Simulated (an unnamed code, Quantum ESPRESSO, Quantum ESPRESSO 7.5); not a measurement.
# Evanescent states of KZnF3, cubic perovskite type, lattice constant set to 3.946 Å

Wanted: the complex band structure of KZnF3, cubic perovskite type, lattice constant set to 3.946 Å, as for a tunnel barrier.

Program: Quantum ESPRESSO 7.5. Level of theory: plane-wave DFT, LDA, GBRV ultrasoft pseudopotentials (cross-check by the unnamed code with PAW datasets). Results are calculated unless marked as measured.

## 1. Set-up

The structure is cubic, space group Pm-3m (No. 221). The conventional cell has a = 3.946 Å, b = 3.946 Å, c = 3.946 Å, α = 90.00°, β = 90.00°, γ = 90.00°. Nearest to K lie 12 F at 2.79 Å. Nearest to F lie 2 Zn at 1.97 Å and 4 K at 2.79 Å. Nearest to Zn lie 6 F at 1.97 Å. Farther neighbours and most contacts between anions are not listed.

## 2. Ground state

pwcond needs a cell whose third axis lies along the current and stands perpendicular to the other two.

scf.in reads:

```
&control
  prefix = 'scf'
  outdir = './out'
  pseudo_dir = './pseudo'
  calculation = 'scf'
  tprnfor = .true.
/
&system
  ibrav = 0
  nat = 5
  ntyp = 3
  ecutwfc = 40
  ecutrho = 200
  occupations = 'fixed'
  nbnd = 29
/
&electrons
  conv_thr = 1e-09
  mixing_beta = 0.6
  electron_maxstep = 120
/
ATOMIC_SPECIES
  K   39.0983  k_lda_v1.4.uspp.F.UPF
  F   18.9984  f_lda_v1.4.uspp.F.UPF
  Zn  65.3800  zn_lda_v1.uspp.F.UPF
CELL_PARAMETERS angstrom
  3.94600000000000 0.00000000000000 0.00000000000000
  0.00000000000000 3.94600000000000 0.00000000000000
  0.00000000000000 0.00000000000000 3.94600000000000
ATOMIC_POSITIONS crystal
  K   0.000000000000 0.000000000000 0.000000000000
  F   0.500000000000 0.500000000000 0.000000000000
  Zn  0.500000000000 0.500000000000 0.500000000000
  F   0.500000000000 0.000000000000 0.500000000000
  F   0.000000000000 0.500000000000 0.500000000000
K_POINTS automatic
  6 6 6 0 0 0
```

Run with:

```bash
$ OMP_NUM_THREADS=1 mpirun -n 2 pw.x -nk 2 -in scf.in > scf.out
```

Log:

```text
Program PWSCF v.7.5 starts
[citation notice left out]

     Parallel version (MPI & OpenMP), running on       2 processor cores
     Number of MPI processes:                 2
     Threads/MPI process:                     1

     MPI processes distributed on     1 nodes
[...]
Current dimensions of program PWSCF are:
     Max number of different atomic species (ntypx) = 10
     Max number of k-points (npk) =  40000
     Max angular momentum in pseudopotentials (lmaxx) =  4
     Message from routine setup:
     using ibrav=0 with symmetry is DISCOURAGED, use correct ibrav instead

     K-points division:     npool     =       2
     Subspace diagonalization in iterative solution of the eigenvalue problem:
     a serial algorithm will be used

     G-vector sticks info
     --------------------
     sticks:   dense  smooth     PW     G-vecs:    dense   smooth      PW
     Sum         885     709    221                19837    14147    2517

     Using Slab Decomposition

     bravais-lattice index     =            0
     lattice parameter (alat)  =       7.4569  a.u.
     unit-cell volume          =     414.6368 (a.u.)^3
     number of atoms/cell      =            5
     number of atomic types    =            3
     number of electrons       =        50.00
     number of Kohn-Sham states=           29
     kinetic-energy cutoff     =      40.0000  Ry
     charge density cutoff     =     200.0000  Ry
     scf convergence threshold =      1.0E-09
     mixing beta               =       0.6000
     number of iterations used =            8  plain     mixing
     Exchange-correlation= SLA  PZ   NOGX NOGC
                           (   1   1   0   0   0   0   0)

     celldm(1)=   7.456859  celldm(2)=   0.000000  celldm(3)=   0.000000
     celldm(4)=   0.000000  celldm(5)=   0.000000  celldm(6)=   0.000000

     crystal axes: (cart. coord. in units of alat)
               a(1) = (   1.000000   0.000000   0.000000 )
               a(2) = (   0.000000   1.000000   0.000000 )
               a(3) = (   0.000000   0.000000   1.000000 )

     reciprocal axes: (cart. coord. in units 2 pi/alat)
               b(1) = (  1.000000  0.000000  0.000000 )
               b(2) = (  0.000000  1.000000  0.000000 )
               b(3) = (  0.000000  0.000000  1.000000 )

     PseudoPot. # 1 for K  read from file:
     ./pseudo/k_lda_v1.4.uspp.F.UPF
     Pseudo is Ultrasoft + core correction, Zval =  9.0
     Generated by new atomic code, or converted to UPF format
     Using radial grid of  841 points,  6 beta functions with:
                l(1) =   0
                l(2) =   0
                l(3) =   1
                l(4) =   1
                l(5) =   2
                l(6) =   2
     Q(r) pseudized with  6 coefficients,  rinner =    1.500   1.500   1.500
                                                       1.500   1.500

     PseudoPot. # 2 for F  read from file:
     ./pseudo/f_lda_v1.4.uspp.F.UPF
     Pseudo is Ultrasoft, Zval =  7.0
     Generated by new atomic code, or converted to UPF format
     Using radial grid of  799 points,  4 beta functions with:
                l(1) =   0
                l(2) =   0
                l(3) =   1
                l(4) =   1
     Q(r) pseudized with  8 coefficients,  rinner =    0.950   0.950   0.950

     PseudoPot. # 3 for Zn read from file:
     ./pseudo/zn_lda_v1.uspp.F.UPF
     Pseudo is Ultrasoft, Zval = 20.0
     Generated by new atomic code, or converted to UPF format
     Using radial grid of  943 points,  6 beta functions with:
                l(1) =   0
                l(2) =   0
                l(3) =   1
                l(4) =   1
                l(5) =   2
                l(6) =   2
     Q(r) pseudized with  8 coefficients,  rinner =    1.100   1.100   1.100
                                                       1.100   1.100

     atomic species   valence    mass     pseudopotential
     K                 9.00    39.09830     K ( 1.00)
     F                 7.00    18.99840     F ( 1.00)
     Zn               20.00    65.38000     Zn( 1.00)

     48 Sym. Ops., with inversion, found

   Cartesian axes

     site n.     atom                  positions (alat units)
         1        K      tau(   1) = (   0.0000000   0.0000000   0.0000000  )
         2        F      tau(   2) = (   0.5000000   0.5000000   0.0000000  )
         3        Zn     tau(   3) = (   0.5000000   0.5000000   0.5000000  )
         4        F      tau(   4) = (   0.5000000   0.0000000   0.5000000  )
         5        F      tau(   5) = (   0.0000000   0.5000000   0.5000000  )

     number of k points=    20
                       cart. coord. in units 2pi/alat
        k(    1) = (   0.0000000   0.0000000   0.0000000), wk =   0.0092593
        k(    2) = (   0.0000000   0.0000000   0.1666667), wk =   0.0555556
        k(    3) = (   0.0000000   0.0000000   0.3333333), wk =   0.0555556
        k(    4) = (   0.0000000   0.0000000  -0.5000000), wk =   0.0277778
        k(    5) = (   0.0000000   0.1666667   0.1666667), wk =   0.1111111
        k(    6) = (   0.0000000   0.1666667   0.3333333), wk =   0.2222222
        k(    7) = (   0.0000000   0.1666667  -0.5000000), wk =   0.1111111
        k(    8) = (   0.0000000   0.3333333   0.3333333), wk =   0.1111111
        k(    9) = (   0.0000000   0.3333333  -0.5000000), wk =   0.1111111
        k(   10) = (   0.0000000  -0.5000000  -0.5000000), wk =   0.0277778
[...]
k(   20) = (  -0.5000000  -0.5000000  -0.5000000), wk =   0.0092593

     Dense  grid:    19837 G-vectors     FFT dimensions: (  36,  36,  36)

     Smooth grid:    14147 G-vectors     FFT dimensions: (  32,  32,  32)

     Estimated max dynamical RAM per process >      55.64 MB

     Estimated total dynamical RAM >     106.44 MB

     Initial potential from superposition of free atoms

     starting charge      49.4971, renormalised to      50.0000
     Starting wfcs are   33 randomized atomic wfcs

     total cpu time spent up to now is        1.1 secs

     per-process dynamical memory:    48.4 Mb

     Self-consistent Calculation

     iteration #  1     ecut=    40.00 Ry     beta= 0.60
     Davidson diagonalization with overlap
     ethr =  1.00E-02,  avg # of iterations =  6.1

     total cpu time spent up to now is        1.5 secs

     total energy              =    -664.01065526 Ry
     estimated scf accuracy    <       0.66405270 Ry

     iteration #  2     ecut=    40.00 Ry     beta= 0.60
[...]
total energy              =    -664.25779754 Ry
     estimated scf accuracy    <       0.53448270 Ry

     iteration #  3     ecut=    40.00 Ry     beta= 0.60
[...]
total energy              =    -664.34633153 Ry
     estimated scf accuracy    <       0.00624209 Ry

     iteration #  4     ecut=    40.00 Ry     beta= 0.60
[...]
total energy              =    -664.34923094 Ry
     estimated scf accuracy    <       0.00288206 Ry

     iteration #  5     ecut=    40.00 Ry     beta= 0.60
[...]
total energy              =    -664.34959147 Ry
     estimated scf accuracy    <       0.00014585 Ry

     iteration #  6     ecut=    40.00 Ry     beta= 0.60
[...]
total energy              =    -664.34964065 Ry
     estimated scf accuracy    <       0.00006163 Ry

     iteration #  7     ecut=    40.00 Ry     beta= 0.60
[...]
total energy              =    -664.34965421 Ry
     estimated scf accuracy    <       0.00000005 Ry

     iteration #  8     ecut=    40.00 Ry     beta= 0.60
[...]
total energy              =    -664.34965444 Ry
     estimated scf accuracy    <       0.00000002 Ry

     iteration #  9     ecut=    40.00 Ry     beta= 0.60
[...]
End of self-consistent calculation

          k = 0.0000 0.0000 0.0000 (  1791 PWs)   bands (ev):

  -116.0108 -70.6943 -70.6943 -70.6943 -21.2395 -16.2311 -15.4470 -15.4470
    -4.9428  -4.9428  -4.9428   0.8156   0.8156   0.8156   1.9223   1.9223
     1.9223   2.3516   2.3516   3.0917   3.0917   3.0917   3.3709   3.3709
     3.3709   9.4462  13.7747  13.7747  14.8908

          k = 0.0000 0.0000 0.1667 (  1779 PWs)   bands (ev):

  -116.0108 -70.6944 -70.6943 -70.6943 -21.2295 -16.1947 -15.4851 -15.4444
    -4.9337  -4.9242  -4.9242   0.3372   0.8303   0.8303   1.7702   1.7702
     1.9238   2.3518   2.4558   3.0210   3.1495   3.1495   3.4099   3.4099
     3.4689  10.0176  14.0324  14.0501  15.1805

          k = 0.0000 0.0000 0.3333 (  1783 PWs)   bands (ev):

  -116.0108 -70.6945 -70.6943 -70.6943 -21.2093 -16.1102 -15.5730 -15.4393
    -4.9159  -4.8872  -4.8872  -0.3238   0.8801   0.8801   1.4920   1.4920
     1.9269   2.2950   2.3521   2.8848   3.1553   3.1553   3.5521   3.5521
     3.7768  11.3754  14.1982  14.5762  16.2376

          k = 0.0000 0.0000-0.5000 (  1800 PWs)   bands (ev):

  -116.0108 -70.6945 -70.6943 -70.6943 -21.1992 -16.0574 -15.6273 -15.4367
    -4.9074  -4.8687  -4.8687  -0.5883   0.9285   0.9285   1.3430   1.3430
     1.9285   2.1742   2.3524   2.8189   3.1396   3.1396   3.6287   3.6287
     3.9201  12.4476  13.7464  14.8666  16.5339

          k = 0.0000 0.1667 0.1667 (  1773 PWs)   bands (ev):

  -116.0108 -70.6944 -70.6944 -70.6943 -21.2203 -16.1558 -15.5004 -15.4629
    -4.9595  -4.9062  -4.8944   0.2630   0.4157   0.8488   1.5219   1.7094
     1.8362   2.4463   2.6239   3.0409   3.1589   3.1845   3.2393   3.4122
     3.9110  10.4976  14.2534  14.3714  15.3984

          k = 0.0000 0.1667 0.3333 (  1781 PWs)   bands (ev):

  -116.0108 -70.6945 -70.6944 -70.6943 -21.2017 -16.0639 -15.5787 -15.4660
    -4.9576  -4.8897  -4.8703  -0.3644   0.3833   0.9086   1.1591   1.4669
     1.8013   2.4505   2.5972   3.0285   3.0717   3.2694   3.4621   3.5250
     4.3201  11.7069  14.4915  14.8517  16.2579

[...]
highest occupied, lowest unoccupied level (ev):     5.6183    9.4462

!    total energy              =    -664.34965445 Ry
     estimated scf accuracy    <          9.0E-10 Ry

     The total energy is the sum of the following terms:
     one-electron contribution =    -536.86671713 Ry
     hartree contribution      =     291.77375845 Ry
     xc contribution           =     -78.28776050 Ry
     ewald contribution        =    -340.96893527 Ry

     convergence has been achieved in   9 iterations

     Forces acting on atoms (cartesian axes, Ry/au):

     atom    1 type  1   force =     0.00000000    0.00000000    0.00000000
     atom    2 type  2   force =     0.00000000    0.00000000    0.00000000
     atom    3 type  3   force =     0.00000000    0.00000000    0.00000000
     atom    4 type  2   force =     0.00000000    0.00000000    0.00000000
     atom    5 type  2   force =     0.00000000    0.00000000    0.00000000

     Total force =     0.000000     Total SCF correction =     0.000000

[...]
=------------------------------------------------------------------------------=
   JOB DONE.
=------------------------------------------------------------------------------=
```

The job ended after 7.8 s (2 MPI ranks of Intel Xeon 6975P-C (Granite Rapids), shared host; peak memory 0.21 GiB).

Numbers from this step:

```
free energy                          : -9038.9375 eV
valence top, on the run's zero       : 5.618 eV
conduction bottom, on the run's zero : 9.446 eV
gap by band count                    : 3.828 eV
```

The program's own clock; routines nest. Time by routine:

```
     routine  wall time (s)  calls
       PWSCF           7.05      1
   electrons           5.87      1
     c_bands           4.43      9
     cegterg           4.02     90
       h_psi           2.66    479
    vloc_psi           2.11    479
        fftw           1.98  18522
    sum_band           1.02      9
    init_run           0.94      1
      hinit0           0.41      1
      calbec           0.41    609
        newd            0.4     10
     cdiaghg           0.31    469
h_psi:calbec            0.3    479
```

The run needed 9 iterations to bring the estimated error under 1e-09 Ry.

[end of part 1 of 4]

[Logs are printed without paths, hosts, clocks, repeated set-up lines and the standing remarks that a program may print on its own settings, such as how far it seeks lower states.]

[Hosts, paths, dates, database ids (printed as entryN), source tags and the programs' standing remarks are cut or masked in the printed files.]

[Maps of the electrostatic potential energy from the unnamed code leave out the sawtooth potential of an applied field or a dipole correction, so their vacuum need not be flat; planar profiles and work functions include it.]
